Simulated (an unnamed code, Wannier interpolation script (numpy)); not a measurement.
# 1T VSe2 monolayer: anomalous Hall and Nernst conductivities from Wannier functions, part 2 of 2

Wanted: a Wannier model of 1T VSe2 monolayer with spin–orbit coupling, checked against the run, and its Hall response.

unnamed code; PBE with U = 3.2 eV on V, plane waves, spinors with spin–orbit coupling; Wannier interpolation.

So far. Step 5 (Topological invariants): The lowest 45 bands and the next ones touch, or come too close for this mesh to tell, so no index of the whole zone is read. Step 6 (Overlaps and projections): The run wrote the overlaps, projections and energies for the next step.

## Step 7: Sums over the zone

Level of this step: Wannier interpolation of PBE+U plane-wave DFT on spinors with spin-orbit coupling, norm-conserving fully relativistic potentials; rigid bands, intrinsic parts; majority spin along the axis (Wannier interpolation script (numpy)).

Now the model is summed over the zone. Several meshes show the convergence; the finer ones use the symmetry of the state to skip equivalent points.

A script picks the subspace from the projections, lowers the spread by a short descent, and takes spin and orbital operators from the orthonormalised projections. Pairs of states closer than 0.02 eV are damped in the spin and orbital sums (the key broadening serves the optics alone). Meshes are rounded to multiples of the Wannier mesh, and the results are averaged over the point group, which imposes its zeros and equalities. The tops of the windows are set anew from the energies on the Wannier mesh. The cell holds 16.1 Å along the normal, vacuum included. Logs give S/cm of that cell; tables and results give the sheet's conductance, and components with a current or field along the normal have no meaning. The axis is that of the majority spin, which the programs print as a positive magnetization.

Input file berry.in:

```
seed = w
model = projections
fermi_energy = -0.12221
temperature = 100
threads = 4
electrons = 17
moments = 0.000 -0.000 1.651  -0.000 -0.000 -0.183  -0.000 0.000 -0.183
meshes = 55 55 1  115 115 1  175 175 1
reduce_mesh = true
outer_window = -13.57 11.51
frozen_window = -13.57 2.88
subspace_iterations = 15
spread_steps = 150
start = atomic
broadening = 0.1
plane = -0.5 -0.5 -0.0  1 0 0  0 1 0
plane_points = 61
node_window = 0.2
node_mesh = 14
tight_binding_limit = true
bands_file = bands.tsv
path = 0 0 0  0.5 0 0  0.33333333 0.33333333 0  0 0 0
check_window = 1.5
```

The run is started by

```bash
python berry.py berry.in
```

Log:

```text
Wannier interpolation of Berry-phase quantities

 bands 78, functions 28, k-points 25 (5 5 1), neighbours 8
 states in the outer window: 44 to 49; frozen: 20 to 22
 subspace: Omega_I = 34.6121 A^2 after 15 iterations; least singular value of the projections 3.18e-01; spread descent 102 steps; share on the trial orbitals 0.9869
 total spread 40.9203 A^2
   n      centre (A)                     spread (A^2)
   1    0.0000    0.0000    8.0750     4.1838
   2    0.0000    0.0000    8.0750     4.5673
   3    0.0000    0.0000    8.0750     0.9087
   4    0.0000    0.0000    8.0750     1.1603
   5    0.0000    0.0000    8.0750     0.8247
   6    0.0000    0.0000    8.0750     0.9062
[...]
sums are averaged over 12 operations of the point group (6 with time reversal)
 Fermi level of the model for 17 electrons at 100 K: -0.0933 eV (+29 meV from the typed one)

 bands on the path within 1.5 eV of the Fermi level: miss against the run's own, r.m.s. 9.4 meV, largest 41 meV (519 levels)
 model ready after 3 s

 anomalous Hall conductivity at the Fermi level (S/cm)
   mesh            T = 0: yz          zx          xy    |  T: yz          zx          xy       seconds   points summed
   55   55    1          0.0         0.0        66.7  |         0.0         0.0        66.7       1.1      3025
  115  115    1          0.0         0.0        66.7  |         0.0         0.0        65.6       0.5      1400
  175  175    1          0.0         0.0        65.8  |         0.0         0.0        65.8       1.0      3000
 mesh 55 55 1: spin Hall z:xy x:yz y:zx      38.4       2.4      -8.3; orbital     302.4      32.6     288.1; Nernst   0.000   0.000   0.045
 mesh 115 115 1: spin Hall z:xy x:yz y:zx      38.2       2.3      -8.3; orbital     301.3      33.1     288.3; Nernst   0.000   0.000   0.043
 mesh 175 175 1: spin Hall z:xy x:yz y:zx      38.2       2.3      -8.3; orbital     301.7      33.0     288.3; Nernst   0.000   0.000   0.036
 without the off-diagonal position elements, mesh 115 115 1, at T:         0.0         0.0        66.0
 largest part removed by the averaging on the shifted mesh 55 55 1 (noise of model and mesh): ahc 0, shc 2, ohc 5

 at the Fermi level, T = 100 K: states below 17.001, density of states 1.386 /eV a cell
 anomalous Nernst conductivity yz zx xy (A/(m K)):     0.000     0.000     0.036
 plasma energies xx yy zz (eV):    2.278    2.278    0.000
 spin moment of the model (muB):    0.000    0.000    1.411
 orbital moment about the atoms (muB):   0.0000   0.0000  -0.0969
 spin Hall conductivity ((hbar/e) S/cm); rows current, columns field
   x         1.8        0.0        0.0
             0.0       -1.8        2.3
             0.0        8.3        0.0
   y         0.0       -1.8       -2.3
            -1.8        0.0        0.0
            -8.3        0.0        0.0
   z         0.0       38.2        0.0
           -38.2        0.0        0.0
             0.0        0.0        0.0
 orbital (atom-centred) Hall conductivity ((hbar/e) S/cm); rows current, columns field
   x       102.1        0.0        0.0
             0.0     -102.1       33.0
             0.0     -288.3        0.0
   y         0.0     -102.1      -33.0
          -102.1        0.0        0.0
           288.3        0.0        0.0
   z         0.0      301.7        0.0
          -301.7        0.0        0.0
             0.0        0.0        0.0
[...]
curvature map on 61 x 61 points: largest |Omega| x y z (A^2)        0.6        0.6       10.8

 touching points of neighbouring bands within 0.2 eV: 0 found (0 s; the search isn't exhaustive)
    k (fractional)              lower band  E-EF (eV)  Chern number

 done after 7 s
```

It took 7.9 s on 4 threads of Arm Neoverse V2, shared host; peak memory 0.15 GiB; 17 s of CPU time.

Counting electrons on the dense mesh moves the Fermi energy by +29 meV from the typed one; the mesh and smearing of the self-consistent run and the miss of the model all enter. All sums of the script use the moved value.

The model follows the run's bands within 1.5 eV of the Fermi energy to 9.4 meV r.m.s. and 41 meV at worst, inside the 50 and 400 meV that were set as limits.

Wannier model against the run's bands. The electronic bands at the labelled points (eV, zero at the Fermi level of the self-consistent run; # counts the bands kept):

```csv
point,#10,#11,#12,#13,#14,#15,#16,#17
Γ,-0.88,0.79,1.09,1.11,1.20,1.41,2.42,3.15
0.53 of the way,-0.93,-0.76,-0.68,-0.11,0.78,1.67,2.40,2.43
M,-1.33,-1.19,-0.59,-0.38,-0.27,1.62,2.06,3.02
0.47 of the way,-1.56,-1.50,-1.43,-0.31,-0.15,1.61,2.46,2.60
K,-1.75,-1.52,-1.49,-0.28,-0.14,1.58,2.63,2.68
0.47 of the way,-1.09,-0.89,-0.73,-0.64,0.49,1.74,2.34,2.74
Γ,-0.88,0.79,1.09,1.11,1.20,1.41,2.42,3.15
```

The same for DFT:

```csv
point,#10,#11,#12,#13,#14,#15,#16,#17
Γ,-0.88,0.79,1.09,1.11,1.20,1.41,2.42,3.14
M,-1.34,-1.19,-0.59,-0.39,-0.27,1.62,2.07,3.04
K,-1.77,-1.54,-1.51,-0.29,-0.15,1.58,2.59,2.63
Γ,-0.88,0.79,1.09,1.11,1.20,1.41,2.42,3.14
```

On the meshes from coarse to fine the Hall conductance at 100 K reads 0.278, 0.274 and 0.274 e²/h. The last step changes it by under 1 %, so at the Fermi energy the sum has settled for this model.

On the meshes from coarse to fine the spin Hall component z:xy at 100 K reads 0.160, 0.159 and 0.159 (hbar/e) e²/h. The last step changes it by under 1 %, so at the Fermi energy the sum has settled for this model.

T = 100 K, mesh [175, 175, 1]. The anomalous Hall conductivity, xy by shift of the Fermi energy, zero at the neutral filling:

```csv
shift of the Fermi energy (eV),"anomalous Hall conductivity, xy (e²/h)"
-1.50,0.346
-1.40,0.509
-1.30,1.24
-1.20,2.72
-1.10,3.09
-1.00,1.78
-0.90,0.316
-0.80,-0.305
-0.65,-0.639
-0.55,0.3
-0.45,0.323
-0.35,0.086
-0.25,1.52
-0.15,0.805
-0.05,0.321
0.00,0.274
0.05,0.25
0.15,0.234
0.25,0.242
0.35,0.258
0.45,0.28
0.55,0.291
0.65,0.26
0.80,-0.018
0.90,-0.331
1.00,-0.674
1.10,-0.979
1.20,-1.01
1.30,-1.06
1.40,-0.708
1.50,-0.129
```

T = 100 K, mesh [175, 175, 1]. Table of anomalous Nernst conductivity, xy by shift of the Fermi energy, zero at the neutral filling:

```csv
shift of the Fermi energy (eV),"anomalous Nernst conductivity, xy (nA/K)"
-1.50,-0.023
-1.40,0.153
-1.30,-3.26
-1.20,-0.378
-1.10,-1.10
-1.00,4.54
-0.90,1.66
-0.80,-0.197
-0.65,1.31
-0.55,-1.03
-0.45,0.631
-0.35,-3.60
-0.25,0.181
-0.15,1.32
-0.05,0.129
0.00,0.058
0.05,0.029
0.15,0.008
0.25,-0.005
0.35,-0.016
0.45,-0.018
0.55,0.003
0.65,0.065
0.80,0.26
0.90,0.305
1.00,0.367
1.10,0.039
1.20,0.197
1.30,0
1.40,-1.25
1.50,-0.153
```

Bands and moments of 0 K. Anomalous Nernst conductivity, xy against T:

```csv
T (K),"anomalous Nernst conductivity, xy (nA/K)"
50,0.027
100,0.058
150,0.095
200,0.141
300,0.279
400,0.491
500,0.73
```

T = 100 K, mesh [175, 175, 1]. Table of spin Hall conductivity, z:xy by shift of the Fermi energy, zero at the neutral filling:

```csv
shift of the Fermi energy (eV),"spin Hall conductivity, z:xy ((hbar/e) e²/h)"
-1.50,0.047
-1.40,-0.319
-1.30,-0.957
-1.20,-0.711
-1.10,0.303
-1.00,0.11
-0.90,0.615
-0.80,0.456
-0.65,0.507
-0.55,0.689
-0.45,0.715
-0.35,0.429
-0.25,-0.424
-0.15,-0.106
-0.05,0.131
0.00,0.159
0.05,0.179
0.15,0.214
0.25,0.252
0.35,0.293
0.45,0.34
0.55,0.387
0.65,0.424
0.80,0.399
0.90,0.354
1.00,0.374
1.10,0.493
1.20,0.506
1.30,0.532
1.40,0.355
1.50,0.066
```

The orbital current is built from atom-centred L of all projected shells; its size, and at times its sign, hang on that choice and on the model.

T = 100 K, mesh [175, 175, 1]. Table of orbital Hall conductivity, z:xy by shift of the Fermi energy, zero at the neutral filling:

```csv
shift of the Fermi energy (eV),"orbital Hall conductivity, z:xy ((hbar/e) e²/h)"
-1.50,0.5
-1.40,1.18
-1.30,1.87
-1.20,1.97
-1.10,2.15
-1.00,3.52
-0.90,3.93
-0.80,4.29
-0.65,3.61
-0.55,2.46
-0.45,1.74
-0.35,-1.12
-0.25,-0.498
-0.15,0.939
-0.05,1.23
0.00,1.26
0.05,1.26
0.15,1.24
0.25,1.21
0.35,1.17
0.45,1.11
0.55,1.02
0.65,0.905
0.80,0.684
0.90,0.547
1.00,0.411
1.10,0.179
1.20,0.114
1.30,0.124
1.40,-0.047
1.50,-0.316
```

Sign(Ω) log10(1 + |Ω|/Å²), Ω along z of the filled states over k along [1.0, 0.0, 0.0] and k along [0.0, 1.0, 0.0].

Values, 12 rows by 16 columns, each cell a mean:
```
 0.02 -0.04 -0.21 -0.25 -0.26 -0.22 -0.11 -0.04  0.02  0.02 -0.06 -0.15 -0.19 -0.05  0.02  0.02
-0.11 -0.17 -0.10 -0.07 -0.06 -0.06 -0.06 -0.12 -0.15 -0.09 -0.03  0.02  0.03  0.03  0.03  0.00
-0.30 -0.11 -0.05 -0.01  0.01 -0.03  0.01  0.02 -0.03 -0.08 -0.21 -0.21  0.01  0.03  0.03 -0.21
-0.31 -0.11 -0.02  0.03  0.03 -0.17 -0.35 -0.12  0.03  0.01 -0.05 -0.18 -0.27  0.00  0.02 -0.20
-0.18 -0.10 -0.02 -0.02 -0.23 -0.48 -0.57 -0.41 -0.49 -0.30 -0.03 -0.03 -0.11 -0.16  0.02 -0.01
-0.01 -0.15 -0.06  0.03 -0.08 -0.54 -0.09  0.12  0.02 -0.54 -0.21  0.05 -0.03 -0.12 -0.08  0.02
 0.02 -0.09 -0.13 -0.02  0.07 -0.17 -0.54  0.02  0.12 -0.09 -0.55 -0.10  0.03 -0.05 -0.15 -0.01
-0.01  0.02 -0.17 -0.10  0.00  0.00 -0.30 -0.48 -0.40 -0.57 -0.47 -0.23 -0.01 -0.02 -0.10 -0.18
-0.19  0.03 -0.01 -0.27 -0.16 -0.03  0.01  0.01 -0.13 -0.35 -0.14  0.05  0.02 -0.02 -0.11 -0.31
-0.21  0.03  0.03  0.01 -0.20 -0.20 -0.08 -0.04  0.00  0.01  0.00  0.04  0.00 -0.05 -0.10 -0.29
 0.00  0.02  0.03  0.03  0.03 -0.02 -0.09 -0.16 -0.13 -0.06 -0.04 -0.03 -0.06 -0.11 -0.18 -0.11
 0.02  0.03 -0.04 -0.19 -0.16 -0.07  0.02  0.02 -0.05 -0.11 -0.21 -0.25 -0.25 -0.22 -0.05  0.02
```
Columns: k along [1.0, 0.0, 0.0] from -0.5 to 0.5; rows upwards: k along [0.0, 1.0, 0.0] from -0.5 to 0.5.

## Step 8: A variant

The frozen window is ended under the Fermi energy on purpose, to show what it protects.

Input file berry.in:

```
seed = w
model = projections
fermi_energy = -0.12221
temperature = 100
threads = 4
electrons = 17
moments = 0.000 -0.000 1.651  -0.000 -0.000 -0.183  -0.000 0.000 -0.183
meshes = 55 55 1  115 115 1
reduce_mesh = true
outer_window = -13.57 11.51
subspace_iterations = 15
spread_steps = 150
start = atomic
broadening = 0.1
frozen_window = -13.57 -0.62
bands_file = bands.tsv
path = 0 0 0  0.5 0 0  0.33333333 0.33333333 0  0 0 0
check_window = 1.5
```

The run is started by

```bash
python berry.py berry.in
```

Log:

```text
Wannier interpolation of Berry-phase quantities

 bands 78, functions 28, k-points 25 (5 5 1), neighbours 8
 states in the outer window: 44 to 49; frozen: 14 to 17
 subspace: Omega_I = 33.3242 A^2 after 15 iterations; least singular value of the projections 3.19e-01; spread descent 150 steps; share on the trial orbitals 0.9890
 total spread 38.9756 A^2
   n      centre (A)                     spread (A^2)
   1   -0.0003    0.0000    8.0748     4.0926
   2   -0.0011   -0.0001    8.0750     4.5290
   3   -0.0001   -0.0001    8.0748     0.7720
   4   -0.0003    0.0000    8.0750     0.7881
   5    0.0000    0.0000    8.0749     0.7877
   6    0.0004    0.0000    8.0750     0.8561
[...]
sums are averaged over 12 operations of the point group (6 with time reversal)
 Fermi level of the model for 17 electrons at 100 K: -0.0372 eV (+85 meV from the typed one)

 bands on the path within 1.5 eV of the Fermi level: miss against the run's own, r.m.s. 46.5 meV, largest 119 meV (502 levels)
 model ready after 3 s

 anomalous Hall conductivity at the Fermi level (S/cm)
   mesh            T = 0: yz          zx          xy    |  T: yz          zx          xy       seconds   points summed
   55   55    1          0.0         0.0        66.9  |         0.0         0.0        68.2       1.1      3025
  115  115    1          0.0         0.0        68.9  |         0.0         0.0        67.9       0.5      1400
 mesh 55 55 1: spin Hall z:xy x:yz y:zx      44.8       3.1      -9.2; orbital     287.6      26.1     311.7; Nernst   0.000   0.000   0.044
 mesh 115 115 1: spin Hall z:xy x:yz y:zx      44.9       3.4      -9.2; orbital     289.8      26.1     312.6; Nernst   0.000   0.000   0.038
 largest part removed by the averaging on the shifted mesh 55 55 1 (noise of model and mesh): ahc 0, shc 4, ohc 8

 at the Fermi level, T = 100 K: states below 17.002, density of states 1.329 /eV a cell
 anomalous Nernst conductivity yz zx xy (A/(m K)):     0.000     0.000     0.038
 plasma energies xx yy zz (eV):    2.261    2.261    0.000
 spin moment of the model (muB):    0.000    0.000    1.407
 orbital moment about the atoms (muB):   0.0000   0.0000  -0.0973
 spin Hall conductivity ((hbar/e) S/cm); rows current, columns field
   x        -1.1        0.0        0.0
             0.0        1.1        3.4
             0.0        9.2        0.0
   y         0.0        1.1       -3.4
             1.1        0.0        0.0
            -9.2        0.0        0.0
   z         0.0       44.9        0.0
           -44.9        0.0        0.0
             0.0        0.0        0.0
 orbital (atom-centred) Hall conductivity ((hbar/e) S/cm); rows current, columns field
   x       111.8        0.0        0.0
             0.0     -111.8       26.1
             0.0     -312.6        0.0
   y         0.0     -111.8      -26.1
          -111.8        0.0        0.0
           312.6        0.0        0.0
   z         0.0      289.8        0.0
          -289.8        0.0        0.0
             0.0        0.0        0.0
[...]
done after 5 s
```

Run time: 5.4 s. Hardware: 4 threads; peak memory 0.15 GiB.

Numbers from this step:

| Property | Result |
| --- | --- |
| gauge-invariant spread | 33.32 Å² |
| miss along the path near the Fermi energy, r.m.s. | 0.04649 eV |
| miss along the path near the Fermi energy, largest | 0.1190 eV |
| total spread | 38.98 Å² |

The miss along the path goes from 9.4 to 46 meV r.m.s. This model isn't held to the run's states at the Fermi energy, so its sums don't count.

## Step 9: Another try

One choice of the model is changed to see whether the results hang on it: neither subspace iterations nor spread descent (projections alone).

Edit berry.in of step 8 so:

```diff
@@ -10,7 +10,7 @@
 outer_window = -13.57 11.51
-subspace_iterations = 15
-spread_steps = 150
+frozen_window = -13.57 2.88
 start = atomic
 broadening = 0.1
-frozen_window = -13.57 -0.62
+spread_steps = 0
+subspace_iterations = 0
 bands_file = bands.tsv
```

The run is started by

```bash
python berry.py berry.in
```

Log:

```text
Wannier interpolation of Berry-phase quantities

 bands 78, functions 28, k-points 25 (5 5 1), neighbours 8
 states in the outer window: 44 to 49; frozen: 20 to 22
 subspace: Omega_I = 36.1342 A^2 [...]; least singular value of the projections 3.27e-01; [...]; share on the trial orbitals 0.9935
 total spread 47.8730 A^2
   n      centre (A)                     spread (A^2)
   1    0.0000    0.0000    8.0750     4.7895
   2    0.0000    0.0000    8.0750     5.2225
   3    0.0000    0.0000    8.0750     0.9059
   4    0.0000    0.0000    8.0750     1.1948
   5    0.0000    0.0000    8.0750     0.8225
   6    0.0000    0.0000    8.0750     0.8960
[...]
sums are averaged over 12 operations of the point group (6 with time reversal)
 Fermi level of the model for 17 electrons at 100 K: -0.1045 eV (+18 meV from the typed one)

 bands on the path within 1.5 eV of the Fermi level: miss against the run's own, r.m.s. 13.0 meV, largest 46 meV (526 levels)
 model ready after 1 s

 anomalous Hall conductivity at the Fermi level (S/cm)
   mesh            T = 0: yz          zx          xy    |  T: yz          zx          xy       seconds   points summed
   55   55    1          0.0         0.0        65.5  |         0.0         0.0        65.7       1.1      3025
  115  115    1          0.0         0.0        65.6  |         0.0         0.0        65.8       0.5      1400
 mesh 55 55 1: spin Hall z:xy x:yz y:zx      37.9       2.8      -8.5; orbital     308.9      -3.1     278.3; Nernst   0.000   0.000   0.042
 mesh 115 115 1: spin Hall z:xy x:yz y:zx      37.8       2.8      -8.5; orbital     309.7      -3.1     278.6; Nernst   0.000   0.000   0.040
 largest part removed by the averaging on the shifted mesh 55 55 1 (noise of model and mesh): ahc 0, shc 0, ohc 2

 at the Fermi level, T = 100 K: states below 16.996, density of states 1.399 /eV a cell
 anomalous Nernst conductivity yz zx xy (A/(m K)):     0.000     0.000     0.040
 plasma energies xx yy zz (eV):    2.188    2.188    0.000
 spin moment of the model (muB):    0.000    0.000    1.409
 orbital moment about the atoms (muB):   0.0000   0.0000  -0.0984
 spin Hall conductivity ((hbar/e) S/cm); rows current, columns field
   x         3.6        0.0        0.0
             0.0       -3.6        2.8
             0.0        8.5        0.0
   y         0.0       -3.6       -2.8
            -3.6        0.0        0.0
            -8.5        0.0        0.0
   z         0.0       37.8        0.0
           -37.8        0.0        0.0
             0.0        0.0        0.0
 orbital (atom-centred) Hall conductivity ((hbar/e) S/cm); rows current, columns field
   x       105.1        0.0        0.0
             0.0     -105.1       -3.1
             0.0     -278.6        0.0
   y         0.0     -105.1        3.1
          -105.1        0.0        0.0
           278.6        0.0        0.0
   z         0.0      309.7        0.0
          -309.7        0.0        0.0
             0.0        0.0        0.0
[...]
done after 2 s
```

Run time: 2.5 s. Hardware: 4 threads; peak memory 0.15 GiB.

This step gave:

```
gauge-invariant spread                             : 36.13 Å²
miss along the path near the Fermi energy, r.m.s.  : 0.01304 eV
miss along the path near the Fermi energy, largest : 0.04560 eV
total spread                                       : 47.87 Å²
```

On the same mesh the Hall value goes from 0.274 to 0.274 e²/h, a change of 0.36 %, so on this mesh it hardly hangs on this choice. The Nernst value goes from 0.070 to 0.065 nA/K.

## Step 10: Size in conductance quanta

The log gives 65.8 S/cm for a cell 16.15 Å high. A sheet's conductance is that value times the height: 65.8 S/cm × 16.15×10⁻⁸ cm = 1.063×10⁻⁵ S. One quantum is e²/h = 3.874×10⁻⁵ S, so the sheet carries 0.274 e²/h, whatever the vacuum.

## Step 11: What came out

```
state                                                     : ferromagnetic
anomalous Hall conductivity at 100 K, σ_xy                : 0.274 e²/h
anomalous Nernst conductivity at 100 K, α_xy              : 0.058 nA/K
spin Hall conductivity z:xy (spin:current,field) at 100 K : 0.159 (hbar/e) e²/h
Wannier functions                                         : 28, miss along the path 9.4 meV r.m.s. near the Fermi energy
```

In words: At 100 K the intrinsic Hall conductivity of the sheet is 0.274 e²/h. The spin Hall conductivity z:xy is 0.159 (hbar/e) e²/h. A shift of the Fermi energy by ±0.1 eV moves the largest component between 0.238 and 0.431 e²/h, so doping, disorder or another functional can change it much. The curvature on the map reaches about 11 Å². In the results only the spin Hall component with the spin along the moments is given; where spin–orbit splittings are small, it also hangs on the damping of close pairs (0.02 eV here). Only the intrinsic part is computed; wherever there are carriers, scattering adds side-jump and skew parts of either sign. The typed magnetic state was kept; it was not shown to be the lowest, and a real sample may order otherwise.

[Logs and program files are shortened in this print: banners, set-up blocks, solver, clock and traceback lines can be left out without a mark of their own.]

[Logs are printed without paths, hosts, clocks, repeated set-up lines and the standing remarks that a program may print on its own settings, such as how far it seeks lower states.]

[Hosts, paths, dates, database ids (printed as entryN), source tags and the programs' standing remarks are cut or masked in the printed files.]

[Where a cell is said to come from a database of computed structures, the database is the Materials Project.]

[Lattice constants of own cells that a recipe calls measured were typed without a cited source.]
